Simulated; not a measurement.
# Simulated STM of Au(110)-(2x1)-Bi, hollow site, part 4 of 4

Wanted: filled- and empty-state images of Au(110)-(2x1)-Bi, hollow site.

Plane-wave DFT, PBE, built-in PAW (the session's first sound run).

So far, work function, upper face (eV): step 2 (relaxing the slab, PBE) 3.88; step 3 (band densities for the images, PBE) 3.85; step 4 (another functional: hamiltonian.xc = "r2scan") 3.96; step 5 (another functional: hamiltonian.xc = "rpbe") 3.73.

## Step 7: Varying the input: magnetization = {"spin_polarized": true}

This step: plane-wave DFT, PBE, built-in PAW; Tersoff-Hamann images, but for the change named below.

Another changed input: it repeats the earlier run that gave the images with magnetization to spin_polarized: true; its output block differs too.

Input file input.yaml:

```yaml
crystal:
  lattice:
    - [4.08, 0.0, 0.0]
    - [0.0, 5.7699913345, 0.0]
    - [0.0, 0.0, 24.234854468]
  atoms:
    - { symbol: Au, position: [0.0, 0.0, 0.350734518], spin: 1.0 }
    - { symbol: Au, position: [0.0, 0.5, 0.350734518], spin: 1.0 }
    - { symbol: Au, position: [0.5, 0.25, 0.4102561394], spin: 2.0 }
    - { symbol: Au, position: [0.5, 0.75, 0.4102561394], spin: 2.0 }
    - { symbol: Au, position: [0.0, -0.0041241552, 0.4746409858], spin: 1.0 }
    - { symbol: Au, position: [0.0, 0.5041241552, 0.4746409858], spin: 2.0 }
    - { symbol: Au, position: [0.5, 0.25, 0.5328831757], spin: 1.0 }
    - { symbol: Au, position: [0.5, 0.75, 0.540879417], spin: 2.0 }
    - { symbol: Au, position: [0.0, -0.0084290096, 0.6014281822], spin: 1.0 }
    - { symbol: Au, position: [0.0, 0.5084290096, 0.6014281822], spin: 3.0 }
    - { symbol: Bi, position: [0.5, 0.25, 0.6589795622], spin: 3.0 }
kpoints:
  mp_grid: { grid: [14, 10, 1] }
hamiltonian:
  xc: pbe
scf:
  occupations: { method: fermi_dirac, width: 0.05 }
  convergence: { dr2_threshold: 1.0e-09 }
  n_extra_bands: 23
efield:
  axis: 3
  dipole_correction: true
  ramp_position: 0.97
  ramp_width: 0.06
output:
  band_densities: [{ e_range: [-0.5, 0] }, { e_range: [0, 0.5] }]
  write_potential: true
  write_density: true
  volumetric_format: npy
magnetization:
  spin_polarized: true
```

Launch:

```bash
$ dft run input.yaml --threads 4 --pin off --max-ram 12288MiB --backend cpu --events-out ev --progress --plain --runs-dir out
```

Numbers of over 12 decimals in the logs are rounded to 6 here.

The program printed:

```text
Warning: the band count 126 (scf.n_extra_bands) hosts the net moment |M| = 19.0000 μB (N_el = 205) but caps the reachable moment at 2·n_bands − N_el = 47.0000 μB, below the 135 bands that the automatic rule leaves for it — a moment growing past the seed, or the majority channel's smearing tail, pins there with fewer empty majority states than that count leaves; raise or omit scf.n_extra_bands unless the cap is intended
[...]
Crystal: 11 atoms, lattice volume = 570.526 Å³
Basis set: ecut = 420 eV, 11183 PW (Γ)
Bands: 126, of which v1, the nominal top of the filled ones, is band 103 counted from 1 (102 counted from 0)
Symmetry: 2 space group operations
k-points: 48 of 140 (time reversal used)
[...]
Starting moments: Σ|m| = 19 μB on 11 of 11 sites
[...]
SCF iter   1: F=—  HF=-143885.551007 eV  |F-HF|=—  |Δ(HF+E_count)|=         —  Δρ=7.27e-2 (↑7.27e-2 ↓4.78e-2)  dr2=1.03e1  dr2_m=1.79e1  M=1.684 μB ∫|m|=1.922 μB  β_m=0.30  ethr=3.10e-3  p=0.000 e·Å  D=1.79e-7 V/Å  ΔV_dip=-0.00 eV  dr2_dipole=6.59e-2  V_vac-E_F(+/−)=4.24/4.24 eV  ⟨swp⟩=8.7  Hψ=54186  notcnv=0  defer=24
[...]
spin=Collinear: LDOS preconditioning applied to the charge; magnetization (m = ρ↑ − ρ↓) channel mixes plain (no charge-response kernel on spin).
SCF iter   2: F=—  HF=-143885.732706 eV  |F-HF|=—  |Δ(HF+E_count)|=   1.82e-1  Δρ=4.82e-2 (↑4.82e-2 ↓3.85e-2)  dr2=2.43e0  dr2_m=9.54e0  M=1.104 μB ∫|m|=1.375 μB  β_m=0.30  ethr=3.10e-3  p=0.041 e·Å  D=1.31e-2 V/Å  ΔV_dip=-0.32 eV  dr2_dipole=2.20e-2  V_vac-E_F(+/−)=4.21/4.53 eV  ⟨swp⟩=2.5  Hψ=20590  notcnv=0  defer=1152  κ⁻¹=1.0e0(r=1)
[...]
SCF iter   7: F=—  HF=-143887.747182 eV  |F-HF|=—  |Δ(HF+E_count)|=   9.37e-2  Δρ=8.51e-3 (↑8.51e-3 ↓8.50e-3)  dr2=8.87e-5  dr2_m=3.78e-1  M=0.209 μB ∫|m|=0.325 μB  β_m=0.33  ethr=3.27e-7  p=0.134 e·Å  D=4.26e-2 V/Å  ΔV_dip=-1.03 eV  dr2_dipole=8.47e-6  V_vac-E_F(+/−)=3.88/4.91 eV  ⟨swp⟩=3.1  Hψ=27722  notcnv=0  defer=1159
[...]
spin-set hold released at iteration 7 (site moments contracting): the magnetisation degrees of freedom join the quasi-Newton model from the next iteration; the mixer history was flushed
SCF iter   8: F=—  HF=-143887.799332 eV  |F-HF|=—  |Δ(HF+E_count)|=   5.21e-2  Δρ=5.96e-3 (↑5.95e-3 ↓5.96e-3)  dr2=7.86e-5  dr2_m=1.85e-1  M=0.153 μB ∫|m|=0.247 μB  β_m=0.65  ethr=4.33e-8  p=0.135 e·Å  D=4.28e-2 V/Å  ΔV_dip=-1.04 eV  dr2_dipole=6.63e-6  V_vac-E_F(+/−)=3.87/4.91 eV  ⟨swp⟩=3.0  Hψ=27996  notcnv=0  defer=1159
density mixer auto → msr1: a metal under ldos (density of states about μ 0.52 of a free-electron gas's, 126 screened modes)
SCF iter   9: F=—  HF=-143887.852424 eV  |F-HF|=—  |Δ(HF+E_count)|=   5.31e-2  Δρ=1.67e-4 (↑1.67e-4 ↓1.64e-4)  dr2=1.00e-5  dr2_m=1.41e-4  M=0.009 μB ∫|m|=0.033 μB  β_m=0.82  ethr=3.83e-8  p=0.136 e·Å  D=4.32e-2 V/Å  ΔV_dip=-1.05 eV  dr2_dipole=2.60e-7  V_vac-E_F(+/−)=3.85/4.90 eV  ⟨swp⟩=4.0  Hψ=31030  notcnv=0  defer=1159
[...]
SCF iter  16: F=-143887.853345 eV  HF=-143887.853345 eV  |F-HF|=5.24e-10  |Δ(HF+E_count)|=  6.11e-10  Δρ=6.04e-8 (↑5.87e-8 ↓6.04e-8)  dr2=5.76e-11  dr2_m=9.60e-12  M=0.000 μB ∫|m|=0.000 μB  ethr=1.00e-12  p=0.137 e·Å  D=4.33e-2 V/Å  ΔV_dip=-1.05 eV  dr2_dipole=3.74e-15  V_vac-E_F(+/−)=3.85/4.90 eV  ⟨swp⟩=1.2  Hψ=29777  notcnv=0
SCF 1 converged in 16 iterations: F = -143887.853345 eV  dr2 = 5.76e-11
[...]
WARN: the starting moments were not kept: the SCF closed with an absolute magnetisation of 8.5e-6 μB, where they sum to 19 μB in size (11 sites). That is at most 0.1 of that sum. Measured as dr2_m measures the in/out step, that magnetisation stands 1.3e-12 eV from none, at or under the dr2_threshold of 1.0e-9 eV: it is no larger than a step whose dr2_m would equal this threshold. The system may hold no moment; this S [...]
[...]
SCF converged after 16 iterations
Magnetization: 0.0000 μB (102.5000 up, 102.5000 down)
Absolute magnetization: 0.0000 μB (∫|ρ↑−ρ↓|, with the PAW one-centre terms)
[...]
Per-site moments (μB) at R_I (Å): [(-1.3800873679006603e-7, 1.190061), (-1.7708303036993142e-7, 1.190061), (-1.7882905175010124e-7, 1.190061), (-1.146080152447944e-7, 1.190061), (-2.392564354329425e-7, 1.170429), (-2.06089210388841e-7, 1.170429), (-6.154068291620301e-8, 1.188682), (-2.0964740349311177e-7, 1.185368), (-4.571501022105366e-8, 1.149937), (-1.271185315636918e-7, 1.149937), (5.397080619005909e-7, 1.190576)]
Free energy (F): -143887.853345 eV
[...]
Internal energy: -143887.822530 eV  (E = F + TS)
E sigma→0 (E₀):  -143887.837937 eV
Entropy (-TS):   -0.030815 eV (-2.801 meV/atom)
Fermi energy:    3.897384 eV
Dipole field:    D = 0.043310 V/Å  (p = 0.136553 e·Å, saw-weighted, corrected)
Work function:   Φ+ = 3.8501 eV   Φ− = 4.8997 eV
[...]
--- Band table (eV; the first three rows and the last of 96) ---
  k-point 0 ↑: bands = [... 99 lower, 3.3943, 3.3969, 4.0511, 4.0703, 4.1868, 4.5903, 4.9078, 5.1769, ... 19 higher]
  k-point 1 ↑: bands = [... 99 lower, 2.8606, 3.2435, 3.5926, 4.1112, 4.3290, 4.9692, 5.0127, 5.7000, ... 19 higher]
  k-point 2 ↑: bands = [... 99 lower, 2.3308, 2.5680, 3.0383, 4.0528, 4.7680, 5.2644, 5.5292, 6.1811, ... 19 higher]
  k-point 47 ↓: bands = [... 99 lower, 2.6237, 2.9184, 3.1916, 3.5734, 3.6931, 4.2465, 4.7762, 5.1903, ... 19 higher]
--- Band densities, each state counted as filled ---
  window                                       electrons  max residual (eV)  cut levels
  e_range: [-0.5, 0]                 0.878571 + 0.878571             9.4e-7           0
  e_range: [0, 0.5]                  1.128571 + 1.128571             4.7e-5           0
```

The job ended after 7.6 min (4 threads of Arm Neoverse V1, shared host; peak memory 6.6 GiB).

Numbers from this step:

```
energy at zero smearing                                 : -143887.8379 eV
work function, upper face                               : 3.850 eV
work function, lower face                               : 4.900 eV
dipole along the normal                                 : 0.1366 e·Å
decay constant at -0.5 V                                : 1.108 Å⁻¹
corrugation at -0.5 V, setpoint from 3 Å, polarised tip : 1.196 Å
decay constant at +0.5 V                                : 1.007 Å⁻¹
corrugation at +0.5 V, setpoint from 3 Å, polarised tip : 1.467 Å
step between the vacuum levels                          : -1.050 eV
```

Tip height over the top atom over a1 and a2. Constant current at the density 9.042e-05 e/Å^3, sample bias -0.5 V.

Values in Å, 12 rows by 16 columns, each cell a mean:
```
2.62 2.64 2.69 2.74 2.80 2.84 2.88 2.90 2.90 2.89 2.86 2.82 2.77 2.72 2.67 2.63
2.38 2.39 2.43 2.47 2.52 2.56 2.59 2.61 2.61 2.60 2.58 2.54 2.49 2.45 2.41 2.38
2.19 2.20 2.22 2.25 2.28 2.31 2.34 2.36 2.36 2.35 2.33 2.30 2.27 2.24 2.21 2.20
2.29 2.30 2.33 2.37 2.41 2.44 2.47 2.49 2.50 2.49 2.46 2.43 2.39 2.35 2.31 2.29
2.53 2.55 2.59 2.64 2.69 2.74 2.77 2.79 2.80 2.79 2.76 2.72 2.67 2.62 2.57 2.54
2.76 2.78 2.83 2.88 2.94 2.98 3.02 3.04 3.04 3.03 3.01 2.96 2.91 2.86 2.80 2.77
2.94 2.96 3.01 3.07 3.12 3.17 3.20 3.22 3.23 3.22 3.19 3.15 3.10 3.04 2.98 2.95
3.03 3.05 3.10 3.16 3.21 3.26 3.30 3.32 3.32 3.31 3.28 3.24 3.19 3.13 3.08 3.04
3.07 3.09 3.14 3.20 3.26 3.30 3.34 3.36 3.36 3.35 3.32 3.28 3.23 3.17 3.12 3.08
3.05 3.07 3.12 3.18 3.24 3.28 3.32 3.34 3.34 3.33 3.30 3.26 3.21 3.15 3.10 3.06
2.98 3.00 3.05 3.11 3.16 3.21 3.24 3.26 3.27 3.26 3.23 3.19 3.14 3.08 3.02 2.99
2.85 2.87 2.92 2.97 3.03 3.08 3.11 3.13 3.14 3.13 3.10 3.06 3.00 2.95 2.89 2.86
```
Columns: a1 from 0 to 0.967; rows upwards: a2 from 0 to 0.95.

Tip height over the top atom over a1 and a2. Constant current at the density 2.137e-04 e/Å^3, sample bias +0.5 V.

Ten even steps from '_' (1.96 Å) to '@' (3.43 Å):
```
--==========++++++++**********************++++++++==========
::::::--------========++++++++++++++++++========--------::::
..........::::::::--------------------------::::::::........
____________..........::::::::::::::::::..........__________
__________________..........................________________
____________..........::::::::::::::::::..........__________
..........::::::::--------------------------::::::::........
::::::--------========++++++++++++++++++========--------::::
--==========++++++++**********************++++++++==========
++++++++++********##########################********++++++++
************########%%%%%%%%%%%%%%%%%%%%%%########**********
******########%%%%%%%%%%@@@@@@@@@@@@@@%%%%%%%%%%########****
##########%%%%%%%%@@@@@@@@@@@@@@@@@@@@@@@@@@%%%%%%%%########
########%%%%%%%%@@@@@@@@@@@@@@@@@@@@@@@@@@@@@@%%%%%%%%######
######%%%%%%%%%%@@@@@@@@@@@@@@@@@@@@@@@@@@@@@@%%%%%%%%%%####
########%%%%%%%%@@@@@@@@@@@@@@@@@@@@@@@@@@@@@@%%%%%%%%######
##########%%%%%%%%@@@@@@@@@@@@@@@@@@@@@@@@@@%%%%%%%%########
******########%%%%%%%%%%@@@@@@@@@@@@@@%%%%%%%%%%########****
************########%%%%%%%%%%%%%%%%%%%%%%########**********
++++++++++********##########################********++++++++
```
Columns: a1 from 0 to 0.967; rows upwards: a2 from 0 to 0.95.

```tsv
quantity	this run	earlier run	difference
work function, upper face (eV)	3.850	3.850	-1.6e-6
work function, lower face (eV)	4.900	4.900	-1.9e-5
dipole along the normal (e·Å)	0.1366	0.1366	-2.2e-6
decay constant at -0.5 V (Å⁻¹)	1.108	1.108	2.2e-7
corrugation at -0.5 V, setpoint from 3 Å (Å)	1.196	1.196	-1.2e-7
decay constant at +0.5 V (Å⁻¹)	1.007	1.007	-2.8e-6
corrugation at +0.5 V, setpoint from 3 Å (Å)	1.467	1.467	-1.4e-6
```

Nothing in the table moves by 0.01 in its unit (for the dipole 0.5 % and 5e-5 e·Å). The run took 16 SCF cycles against 10.

## Step 8: Results

```yaml
work_function: 3.85 eV
filled_states_sample_bias_minus_0p1_v_setpoint_the_mean_density_at_3_a: corrugation 1.2 Å, highest over Bi
filled_states_sample_bias_minus_0p1_v_setpoint_the_mean_density_at_5_a: corrugation 0.80 Å, highest over Bi
filled_states_sample_bias_minus_0p5_v_setpoint_the_mean_density_at_3_a: corrugation 1.2 Å, highest over Bi
filled_states_sample_bias_minus_0p5_v_setpoint_the_mean_density_at_5_a: corrugation 0.52 Å, highest over Bi
filled_states_sample_bias_minus_1_v_setpoint_the_mean_density_at_3_a: corrugation 1.2 Å, highest over Bi
filled_states_sample_bias_minus_1_v_setpoint_the_mean_density_at_5_a: corrugation 0.53 Å, highest over Bi
empty_states_sample_bias_plus_0p1_v_setpoint_the_mean_density_at_3_a: corrugation 1.4 Å, highest over Bi
empty_states_sample_bias_plus_0p1_v_setpoint_the_mean_density_at_5_a: corrugation 0.65 Å, highest over Bi
empty_states_sample_bias_plus_0p5_v_setpoint_the_mean_density_at_3_a: corrugation 1.5 Å, highest over Bi
empty_states_sample_bias_plus_0p5_v_setpoint_the_mean_density_at_5_a: corrugation 0.60 Å, highest over Bi
empty_states_sample_bias_plus_1_v_setpoint_the_mean_density_at_3_a: corrugation 1.5 Å, highest over Bi
empty_states_sample_bias_plus_1_v_setpoint_the_mean_density_at_5_a: corrugation 0.63 Å, highest over Bi
```

What this shows: The bright spots lie over Bi in the filled states and over Bi in the empty states, with corrugations from 0.52 to 1.5 Å. Between 3 and 5 Å the density falls as exp(−2κz) with κ from 0.99 to 1.14 Å⁻¹, so the current drops by a factor of 7.3 to 9.7 per ångström. Windows of 0.1 eV or less hold few states of the mesh, so their images are sensitive to sampling. The Tersoff-Hamann model takes an s-wave tip and leaves out forces between tip and sample. The in-plane cell was held at the value typed in, not relaxed. Spin-orbit coupling is left out, which matters for the bands of elements this heavy.

[Logs are printed without paths, hosts, clocks, repeated set-up lines and the standing remarks that a program may print on its own settings, such as how far it seeks lower states.]

[Hosts, paths, dates, database ids (printed as entryN), source tags and the programs' standing remarks are cut or masked in the printed files.]
